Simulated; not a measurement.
# 1 ML Mn on Rh(001), 2 substrate layers: which magnetic order is lowest

Aim: find out whether 1 ML Mn on Rh(001), 2 substrate layers carries moments, and which collinear order costs least.

Main program and level: unnamed code; PBE; plane-wave spin-polarised DFT, collinear, PAW, relaxation of atoms; PAW set soft_1.

Most raw output is cut from this account.

### 1. Set-up

The cell holds 3 atoms: 2 Rh and 1 Mn. Cell: a = 2.684 Å, b = 2.684 Å, c = 17.692 Å, α = 90.0°, β = 90.0°, γ = 90.0°. pseudomorphic film on the measured substrate lattice, hard-sphere layer spacings, unrelaxed, 14 A of vacuum. Vacuum lies along c.

### 2. Coarse relaxation

The atoms that the input leaves free are moved downhill until their forces fall under the threshold; the cell stays fixed.

Contents of input.yaml:

```yaml
crystal:
  lattice:
    - [2.683965, 0.0, 0.0]
    - [0.0, 2.683965, 0.0]
    - [0.0, 0.0, 17.692458]
  atoms:
    - { symbol: Rh, position: [0.0, 0.0, 0.395649] }
    - { symbol: Rh, position: [0.5, 0.5, 0.502918] }
    - { symbol: Mn, position: [0.0, 0.0, 0.604351], spin: 3.5 }
magnetization:
  spin_polarized: true
kpoints:
  mp_grid: { grid: [10, 10, 1] }
hamiltonian:
  xc: pbe
  pseudopotentials: { kind: paw, paw: { folder: soft_1 } }
scf:
  occupations: { method: fermi_dirac, width: 0.1 }
  lower_state_search: "off"
relax:
  adjacent_minimum: "off"
  f_tol: 0.05
  max_steps: 40
```

Launch:

```sh
dft run input.yaml --threads 4 --pin off --max-ram 8192MiB --backend cpu --events-out ev --progress --plain --runs-dir out
```

The job ended after 13 s (4 threads of Intel Xeon Platinum 8259CL at 2.50GHz (Skylake/Cascade Lake), shared host; peak memory 0.5 GiB).

The steps of the relaxation:

```csv
step,energy less that of the first step (eV),largest force component (eV/Å)
1,0.0000,0.1129
2,-0.0008,0.0483
```

The run keeps the 8 symmetry operations that it works with, so distortions that break them were not tested.

The atoms that moved most (Å):

```csv
atom,dx,dy,dz,length
Rh1,0.000,0.000,-0.016,0.016
Mn3,0.000,0.000,0.012,0.012
```

The relaxed structure:

```xyz
3
Lattice="2.6840 0.0000 0.0000 0.0000 2.6840 0.0000 0.0000 0.0000 17.6925" Properties=species:S:1:pos:R:3
Rh    0.0000    0.0000    6.9836
Rh    1.3420    1.3420    8.9027
Mn    0.0000    0.0000   10.7040
```

The relaxation ends 0.3 meV an atom lower, with a largest force component of 0.048 eV/Å.

### 3. Relaxation

Starting from the last geometry, the atoms are relaxed further.

input.yaml, the sections that differ from step 2:

```yaml
crystal:
  lattice:
    - [2.683965, 0.0, 0.0]
    - [0.0, 2.683965, 0.0]
    - [0.0, 0.0, 17.692458]
  atoms:
    - { symbol: Rh, position: [0.0, 0.0, 0.39472085] }
    - { symbol: Rh, position: [0.5, 0.5, 0.50319192] }
    - { symbol: Mn, position: [0.0, 0.0, 0.60500524], spin: 3.5 }
kpoints:
  mp_grid: { grid: [14, 14, 1] }
relax:
  adjacent_minimum: "off"
  f_tol: 0.01
  max_steps: 60
# magnetization, hamiltonian, scf: as in step 2
```

Run time: 34 s. Hardware: 4 threads; peak memory 0.6 GiB.

The steps of the relaxation:

```csv
step,energy less that of the first step (eV),largest force component (eV/Å)
1,0.0000,0.0897
2,-0.0004,0.0309
3,-0.0003,0.0397
4,-0.0004,0.0308
5,-0.0003,0.0394
6,-0.0005,0.0004
```

Relaxation steps 3, 5 were tried and not accepted.

The run keeps the 8 symmetry operations that it works with, so distortions that break them were not tested.

Final coordinates:

```xyz
3
Lattice="2.6840 0.0000 0.0000 0.0000 2.6840 0.0000 0.0000 0.0000 17.6925" Properties=species:S:1:pos:R:3
Rh    0.0000    0.0000    6.9880
Rh    1.3420    1.3420    8.8955
Mn    0.0000    0.0000   10.7068
```

From the first step to the last the energy fell by 0.001 eV, and the largest move was 0.007 Å (Rh2).

### 4. Start 1: ferro +

The first start has every moment pointing the same way.

input.yaml, the sections that differ from step 3:

```yaml
crystal:
  lattice:
    - [2.683965, 0.0, 0.0]
    - [0.0, 2.683965, 0.0]
    - [0.0, 0.0, 17.692458]
  atoms:
    - { symbol: Rh, position: [0.0, 0.0, 0.39497315] }
    - { symbol: Rh, position: [0.5, 0.5, 0.50278554] }
    - { symbol: Mn, position: [0.0, 0.0, 0.60515933], spin: 3.5 }
checkpoint:
  write: ground.run
  compress: false
  write_wavefunctions: false
  write_every: 100000
# magnetization, kpoints, hamiltonian, scf: as in step 3
# relax: removed
```

Elapsed: 9.1 s, on 4 threads; peak memory 0.54 GiB; 35 s of CPU time.

Site moment by atom:

```csv
atom,site moment (μB)
Rh1,-0.18
Rh2,0.17
Mn3,3.67
```

The run ends ferromagnetic, with moments up to 3.67 μB.

### 5. Start 2: antiferro q=(1/2,1/2,0) +−

Wavevectors q are in fractions of the reciprocal vectors of the first cell as typed.

Opposed moments come next; the k mesh has the same density, so that energies compare.

The cell is doubled to 6 atoms to hold this order.

input.yaml, the sections that differ from step 4:

```yaml
crystal:
  lattice:
    - [5.36793, 0.0, 0.0]
    - [2.683965, 2.683965, 0.0]
    - [0.0, 0.0, 17.692458]
  atoms:
    - { symbol: Rh, position: [0.0, 0.0, 0.39497315] }
    - { symbol: Rh, position: [0.5, 0.0, 0.39497315] }
    - { symbol: Rh, position: [0.0, 0.5, 0.50278554] }
    - { symbol: Rh, position: [0.5, 0.5, 0.50278554] }
    - { symbol: Mn, position: [0.0, 0.0, 0.60515933], spin: 3.5 }
    - { symbol: Mn, position: [0.5, 0.0, 0.60515933], spin: -3.5 }
kpoints:
  mp_grid: { grid: [7, 14, 1] }
# magnetization, hamiltonian, scf, checkpoint: as in step 4
```

Run time: 9.7 s. Hardware: 4 threads; peak memory 0.88 GiB; 36 s of CPU time.

Site moment by atom:

```csv
atom,site moment (μB)
Rh1,-0.10
Rh2,0.10
Rh3,0.00
Rh4,0.00
Mn5,3.61
Mn6,-3.61
```

The run ends antiferromagnetic, with moments up to 3.61 μB, 115 meV an atom below the first run in free energy.

### 6. Run 3 (antiferro q=(0,1/2,0) +−)

A self-consistent run from these starting moments shows which magnetic state they lead to.

This order needs a doubled cell of 6 atoms.

This run holds the same structure in another cell (a 5.368 → 2.684 Å, b 3.796 → 5.368 Å, γ 45.0 → 90.0°).

input.yaml, the sections that differ from step 5:

```yaml
crystal:
  lattice:
    - [2.683965, 0.0, 0.0]
    - [0.0, 5.36793, 0.0]
    - [0.0, 0.0, 17.692458]
  atoms:
    - { symbol: Rh, position: [0.0, 0.0, 0.39497315] }
    - { symbol: Rh, position: [0.0, 0.5, 0.39497315] }
    - { symbol: Rh, position: [0.5, 0.25, 0.50278554] }
    - { symbol: Rh, position: [0.5, 0.75, 0.50278554] }
    - { symbol: Mn, position: [0.0, 0.0, 0.60515933], spin: 3.5 }
    - { symbol: Mn, position: [0.0, 0.5, 0.60515933], spin: -3.5 }
kpoints:
  mp_grid: { grid: [14, 7, 1] }
# magnetization, hamiltonian, scf, checkpoint: as in step 5
```

Wall time 14 s (4 threads); peak memory 1 GiB; 54 s of CPU time.

Site moment by atom:

```csv
atom,site moment (μB)
Rh1,0.27
Rh2,-0.27
Rh3,0.00
Rh4,0.00
Mn5,3.65
Mn6,-3.65
```

The run ends antiferromagnetic, with moments up to 3.65 μB, 87.1 meV an atom below the first run in free energy.

### 7. The states side by side

Lowest of the starts tried; no proof of the ground state. Ranking, by row:

```csv
typed order,final state,order kept,energy over the lowest (meV an atom),energy (meV a magnetic atom),largest moment (μB),net moment (μB a cell),atoms
"antiferro q=(1/2,1/2,0) +-",antiferromagnetic,yes,0,0,3.607,0,6
"antiferro q=(0,1/2,0) +-",antiferromagnetic,yes,28.12,84.36,3.646,0,6
ferro +,ferromagnetic,yes,115.2,345.7,3.674,4.046,3
```

### 8. Check by the couplings

Couplings from a run on the lowest state (constrained moments), the nearest shells, then any above a tenth of the largest J:

```csv
pair,distance (Å),mean J (meV),range within the shell (meV)
Mn–Mn,2.68,-30.7,0
Mn–Mn,3.80,-6.35,0
Mn–Mn,5.37,0.886,0
Mn–Mn,6.00,-0.504,0
Mn–Mn,7.59,0.177,0
```

With E = −Σ J e·e over ordered pairs, summed pair by pair out to 8.05 Å, the orders cost (meV a magnetic atom):

```csv
typed order,self-consistent,from the couplings
"antiferro q=(1/2,1/2,0) +-",0.0,0.0
"antiferro q=(0,1/2,0) +-",84.4,72.3
ferro +,345.7,246.2
```

### 9. What came out

| Property | Result |
| --- | --- |
| lowest state found | antiferromagnetic (typed antiferro q=(1/2,1/2,0) +−) |
| largest site moment in that state | 3.61 μB |
| net moment a cell in that state | 0 μB |
| next state | antiferromagnetic, 84.4 meV a magnetic atom higher |

In words: Of the runs that finished, the antiferromagnetic state from the start «antiferro q=(1/2,1/2,0) +−» lies lowest, with moments up to 3.61 μB, 84 meV a magnetic atom below the next, another antiferromagnetic state. The moments on Mn change by no more than 2 % between the orders, so they keep their size. The couplings rank the orders as the self-consistent runs do; the largest miss is 99.5 meV, on an order at 346 meV.

To bear in mind: Only free energies at a smearing of 0.1 eV are compared; with states at the Fermi level the differences shift at zero width. Only 3 distinct collinear end states were compared; further patterns, canted and longer-period orders are not in the ranking. The program's own search for lower states was off in the run that this rests on.

[Logs and program files are shortened in this print: banners, set-up blocks, solver, clock and traceback lines can be left out without a mark of their own.]

[Logs are printed without paths, hosts, clocks, repeated set-up lines and the standing remarks that a program may print on its own settings, such as how far it seeks lower states.]

[Hosts, paths, dates, database ids (printed as entryN), source tags and the programs' standing remarks are cut or masked in the printed files.]

[Where a cell is said to come from a database of computed structures, the database is the Materials Project.]
